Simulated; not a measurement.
# Ionisation potential and electron affinity of SiSO (1T monolayer (Janus))

Aim: where the band edges of SiSO (1T monolayer (Janus)) lie below the vacuum, level by level.

Calculated with an electronic-structure code; density functionals and G0W0, plane waves, PAW, Coulomb interaction cut off across the vacuum.

Report form: the programs' logs are mostly left out.

## 1. Starting point

The cell holds 3 atoms: 1 Si, 1 O and 1 S. Cell: a = 2.982 Å, b = 2.982 Å, c = 27.700 Å, α = 90.0°, β = 90.0°, γ = 120.0°. Vacuum lies along c.

The structure was relaxed with PBEsol. The runs that relaxed it are not among those shown. The Coulomb interaction is cut off across the vacuum.

## 2. PBEsol, 9×9×1 mesh

Levels along a band path, at the cheap level, show where the edges lie and whether the meshes to come will hold them.

This step: DFT, PBEsol, plane waves, PAW; PAW set soft_1.

File input.yaml:

```yaml
crystal:
  lattice:
    - [2.9816107688, 0.0, 0.0]
    - [-1.4908053844, 2.58215067, 0.0]
    - [0.0, 0.0, 27.7]
  atoms:
    - { symbol: Si, position: [0.0, 0.0, 0.509127614] }
    - { symbol: O, position: [0.3333333333, 0.6666666667, 0.540403649] }
    - { symbol: S, position: [0.6666666667, 0.3333333333, 0.459596351] }
  periodic: [true, true, false]
kpoints:
  mp_grid: { grid: [9, 9, 1] }
  band_path:
    path:
      - [0, 0, 0]
      - [0.5, 0, 0]
      - [0.3333333333333, 0.3333333333333, 0]
      - [0, 0, 0]
    npoints: 10
hamiltonian:
  xc: pbesol
  pseudopotentials: { kind: paw, paw: { folder: soft_1 }, xc_functional: pbe }
scf:
  occupations: { method: fermi_dirac, width: 0.02 }
  n_extra_bands: 5
output:
  eigenvalues: true
  forces: true
  stress: true
  write_density: true
  write_potential: true
  elf: true
  volumetric_format: npy
```

Command:

```console
$ dft run input.yaml --threads 4 --pin off --max-ram 17510MiB --backend cpu --events-out ev --progress --plain --runs-dir out
```

Elapsed: 3.8 s, on 4 threads of Arm Neoverse V1, shared host; peak memory 0.42 GiB; 13 s of CPU time.

Numbers from this step:

```
filled bands                    : 8
gap                             : 1.186 eV
valence top at                  : Γ
conduction bottom at            : Γ
least direct gap                : 1.186 eV
cell height                     : 27.70 Å
thickness between outer atoms   : 2.238 Å
ionisation potential (top face) : 5.589 eV
electron affinity (top face)    : 4.402 eV
```

The gap is direct, at Γ.

The planar mean of the electrostatic potential energy by height above the sheet's middle:

```tsv
height above the sheet's middle (Å)	planar mean of the electrostatic potential energy (eV)
-8.0	-0.203
-7.5	-0.203
-7.0	-0.203
-6.5	-0.203
-6.0	-0.203
-5.5	-0.203
-5.0	-0.203
-4.5	-0.204
-4.0	-0.208
-3.5	-0.229
-3.0	-0.337
-2.5	-0.900
-2.0	-3.77
-1.5	-13.0
-1.0	-16.1
-0.5	-14.2
0.0	-16.5
0.5	-18.1
1.0	-16.6
1.5	-8.13
2.0	-1.01
2.5	0.00114
3.0	0.168
3.5	0.196
4.0	0.201
4.5	0.203
5.0	0.203
5.5	0.202
6.0	0.203
6.5	0.203
7.0	0.203
7.5	0.202
8.0	0.203
```

## 3. r2SCAN, 9×9×1 mesh

The meta-GGA depends on the orbitals through the kinetic-energy density, which usually opens the gap somewhat.

This step: DFT, r2SCAN, plane waves, PAW; PAW set soft_1.

File input.yaml:

```yaml
crystal:
  lattice:
    - [2.9816107688, 0.0, 0.0]
    - [-1.4908053844, 2.58215067, 0.0]
    - [0.0, 0.0, 27.7]
  atoms:
    - { symbol: Si, position: [0.0, 0.0, 0.509127614] }
    - { symbol: O, position: [0.3333333333, 0.6666666667, 0.540403649] }
    - { symbol: S, position: [0.6666666667, 0.3333333333, 0.459596351] }
  periodic: [true, true, false]
kpoints:
  mp_grid: { grid: [9, 9, 1] }
  band_path:
    path: [[0.0, 0.0, 0.0], [0.5, 0.0, 0.0], [0.3333333333, 0.3333333333, 0.0]]
    npoints: 1
hamiltonian:
  xc: r2scan
  pseudopotentials: { kind: paw, paw: { folder: soft_1 } }
scf:
  occupations: { method: fixed }
  n_extra_bands: 5
output:
  eigenvalues: true
  forces: true
  stress: true
```

Wall time 5.6 s (4 threads); peak memory 0.86 GiB.

Numbers from this step:

| Property | Result |
| --- | --- |
| gap | 1.756 eV |
| valence top at | Γ |
| conduction bottom at | Γ |
| least direct gap | 1.756 eV |
| cell height | 27.70 Å |
| thickness between outer atoms | 2.238 Å |
| ionisation potential (top face) | 5.749 eV |
| electron affinity (top face) | 3.993 eV |

The gap stands +0.57 eV against PBEsol.

## 4. HSE06, 6×6×1 mesh

The screened hybrid is the usual rung above semilocal functionals: a quarter of exact exchange, cut off beyond a few ångström.

This step: DFT, HSE06, plane waves, PAW; PAW set soft_1.

input.yaml: that of step 3 with these lines changed.

```diff
@@ -11,3 +11,3 @@
 kpoints:
-  mp_grid: { grid: [9, 9, 1] }
+  mp_grid: { grid: [6, 6, 1] }
   band_path:
@@ -16,3 +16,3 @@
 hamiltonian:
-  xc: r2scan
+  xc: hse06
   pseudopotentials: { kind: paw, paw: { folder: soft_1 } }
@@ -21,5 +21,4 @@
   n_extra_bands: 5
+  convergence: { dr2_threshold: 1.0e-10 }
 output:
   eigenvalues: true
-  forces: true
-  stress: true
```

The job ended after 35 s (4 threads; peak memory 1.1 GiB; 2.2 min of CPU time).

This step gave:

```
gap                             : 2.298 eV
valence top at                  : Γ
conduction bottom at            : Γ
least direct gap                : 2.298 eV
ionisation potential (top face) : 6.177 eV
electron affinity (top face)    : 3.879 eV
```

The gap stands +1.11 eV against PBEsol.

## 5. PBE0, 6×6×1 mesh

PBE0 differs from HSE06 by long-range exchange, so the pair shows what that tail is worth.

This step: DFT, PBE0, plane waves, PAW; PAW set soft_1.

input.yaml: that of step 4 with these lines changed.

```diff
@@ -16,3 +16,3 @@
 hamiltonian:
-  xc: hse06
+  xc: pbe0
   pseudopotentials: { kind: paw, paw: { folder: soft_1 } }
@@ -21,3 +21,2 @@
   n_extra_bands: 5
-  convergence: { dr2_threshold: 1.0e-10 }
 output:
```

Wall time 38 s (4 threads); peak memory 1.1 GiB; 2.2 min of CPU time.

Numbers from this step:

```
gap                             : 3.031 eV
valence top at                  : Γ
conduction bottom at            : Γ
least direct gap                : 3.031 eV
ionisation potential (top face) : 6.557 eV
electron affinity (top face)    : 3.527 eV
```

The gap stands +1.84 eV against PBEsol.

## 6. G0W0@PBEsol, 75 bands, 6×6×1 mesh

Now the one-shot GW correction: screening in the RPA, then the self-energy of the levels asked for. This step takes PAW set soft_1 files.

This step: G0W0 on PBEsol, plane waves, PAW; PAW set soft_1.

File input.yaml:

```yaml
crystal:
  lattice:
    - [2.9816107688, 0.0, 0.0]
    - [-1.4908053844, 2.58215067, 0.0]
    - [0.0, 0.0, 27.7]
  atoms:
    - { symbol: Si, position: [0.0, 0.0, 0.509127614] }
    - { symbol: O, position: [0.3333333333, 0.6666666667, 0.540403649] }
    - { symbol: S, position: [0.6666666667, 0.3333333333, 0.459596351] }
  periodic: [true, true, false]
kpoints:
  mp_grid: { grid: [6, 6, 1] }
hamiltonian:
  xc: pbesol
  pseudopotentials: { kind: paw, paw: { folder: soft_1 }, xc_functional: pbe }
scf:
  occupations: { method: fixed }
gw:
  n_empty_bands: 67
  ecut_chi: 27.0
  qp_bands: [v2, c2]
  qp_kpoints: band_edges
  screening: { model: contour_deformation }
```

Wall time 8 s (4 threads); peak memory 0.57 GiB.

Numbers from this step:

```yaml
bands_summed: 75
plane_waves_in_the_screening_matrix: 77
g0w0_gap_on_the_mesh: 2.708 eV
k_of_the_valence_top: 0, 0, 0
k_of_the_conduction_bottom: 0, 0, 0
starting_gap_on_the_mesh: 1.179 eV
least_direct_g0w0_gap_on_the_computed_points: 2.708 eV
```

The gap on the mesh goes from 1.18 eV to 2.71 eV, a correction of +1.53 eV. Between the two edge states, bare exchange in place of the xc potential would open the gap by 6.97 eV, and correlation takes back 5.44 eV.

## 7. G0W0@PBEsol, 200 bands, 6×6×1 mesh

Another rung: the empty bands reach about as high as the screening cutoff, so the two stay in balance.

input.yaml: that of step 6 with these lines changed.

```diff
@@ -18,4 +18,4 @@
 gw:
-  n_empty_bands: 67
-  ecut_chi: 27.0
+  n_empty_bands: 192
+  ecut_chi: 54.0
   qp_bands: [v2, c2]
```

Run time: 28 s. Hardware: 4 threads; peak memory 1.3 GiB; 1.8 min of CPU time.

Numbers from this step:

```
bands summed                                 : 200
plane waves in the screening matrix          : 183
G0W0 gap on the mesh                         : 2.828 eV
k of the valence top                         : 0, 0, 0
k of the conduction bottom                   : 0, 0, 0
starting gap on the mesh                     : 1.179 eV
least direct G0W0 gap on the computed points : 2.828 eV
```

Against the run with 6×6×1 mesh, 67 empty bands, screening to 27 eV, PAW set soft_1 files, the gap moves by +0.12 eV.

## 8. G0W0@PBEsol, 421 bands, 6×6×1 mesh

input.yaml: that of step 7 with these lines changed.

```diff
@@ -17,5 +17,6 @@
   occupations: { method: fixed }
+  convergence: { dr2_threshold: 1.0e-10 }
 gw:
-  n_empty_bands: 192
-  ecut_chi: 54.0
+  n_empty_bands: 413
+  ecut_chi: 90.0
   qp_bands: [v2, c2]
```

Run time: 2.1 min. Hardware: 4 threads; peak memory 3 GiB; 8.3 min of CPU time.

Numbers from this step:

| Quantity | Value |
| --- | --- |
| bands summed | 421 |
| plane waves in the screening matrix | 391 |
| G0W0 gap on the mesh | 3.067 eV |
| k of the valence top | 0, 0, 0 |
| k of the conduction bottom | 0, 0, 0 |
| starting gap on the mesh | 1.179 eV |
| least direct G0W0 gap on the computed points | 3.067 eV |

Against the run with 6×6×1 mesh, 192 empty bands, screening to 54 eV, PAW set soft_1 files, the gap moves by +0.24 eV.

## 9. G0W0@PBEsol, 767 bands, 6×6×1 mesh

input.yaml: that of step 8 with these lines changed.

```diff
@@ -17,6 +17,5 @@
   occupations: { method: fixed }
-  convergence: { dr2_threshold: 1.0e-10 }
 gw:
-  n_empty_bands: 413
-  ecut_chi: 90.0
+  n_empty_bands: 759
+  ecut_chi: 135.0
   qp_bands: [v2, c2]
```

Wall time 8 min (4 threads); peak memory 6.8 GiB.

Numbers from this step:

| Property | Result |
| --- | --- |
| bands summed | 767 |
| plane waves in the screening matrix | 743 |
| G0W0 gap on the mesh | 3.227 eV |
| k of the valence top | 0, 0, 0 |
| k of the conduction bottom | 0, 0, 0 |
| starting gap on the mesh | 1.179 eV |
| least direct G0W0 gap on the computed points | 3.227 eV |

Against the run with 6×6×1 mesh, 413 empty bands, screening to 90 eV, PAW set soft_1 files, the gap moves by +0.16 eV.

## 10. Edges on one scale

Energies in eV below the vacuum level of the top face. Times are wall times on 4 threads of Arm Neoverse V1, shared host, good to a factor of about two.

```tsv
level	mesh	ionisation potential	electron affinity	difference	time
PBEsol	9×9×1	5.59	4.40	1.19	3.8 s
r2SCAN	9×9×1	5.75	3.99	1.76	5.6 s
HSE06	6×6×1	6.18	3.88	2.30	35 s
PBE0	6×6×1	6.56	3.53	3.03	38 s
G0W0@PBEsol, 75 bands	6×6×1	5.77	3.06	2.71	8 s
G0W0@PBEsol, 200 bands	6×6×1	6.10	3.27	2.83	28 s
G0W0@PBEsol, 421 bands	6×6×1	6.42	3.36	3.07	2.1 min
G0W0@PBEsol, 767 bands	6×6×1	6.64	3.41	3.23	8 min
```

## 11. What came out

```
PBEsol                                           : IP 5.59 eV, EA 4.40 eV
r2SCAN                                           : IP 5.75 eV, EA 3.99 eV
HSE06                                            : IP 6.18 eV, EA 3.88 eV
PBE0                                             : IP 6.56 eV, EA 3.53 eV
G0W0@PBEsol, 767 bands (short of the band limit) : IP 6.64 eV, EA 3.41 eV
estimated G0W0 limit                             : IP 6.90 eV, EA 3.48 eV
known limits                                     : not at the basis limit; coarse mesh for a sheet
```

From 75 to 767 bands the ionisation potential grows by +0.87 eV while the gap changes by +0.52 eV. A line in one over the bands estimates limits of 6.90 eV and 3.48 eV; the pair below gives 6.71 eV for the first, so the estimate is still climbing and is likely low. Against PBEsol, G0W0 at that limit moves the valence edge by −1.31 eV and the conduction edge by +0.92 eV. The sheet has a dipole: the vacuum levels of its two faces differ (by 0.41 eV in one of the runs), so the bottom face's values shift. Absolute G0W0 levels, the valence edge above all, usually converge more slowly with bands than the gap, and all values hold for this one mesh. The mesh in the plane is coarse for a sheet; gap and any exciton binding can still move on denser ones.

[Paths, hosts, dates, memory and timing lines, banners, echoed tables and standing remarks are left out of the program output.]

[Logs are printed without paths, hosts, clocks, repeated set-up lines and the standing remarks that a program may print on its own settings, such as how far it seeks lower states.]

[Runs of the session that timed out or met a known fault of the program may be left out.]

[Cells called generated may have been cut or substituted from an entry of the Crystallography Open Database or the Materials Project.]

[Hosts, paths, dates, database ids (printed as entryN), source tags and the programs' standing remarks are cut or masked in the printed files.]
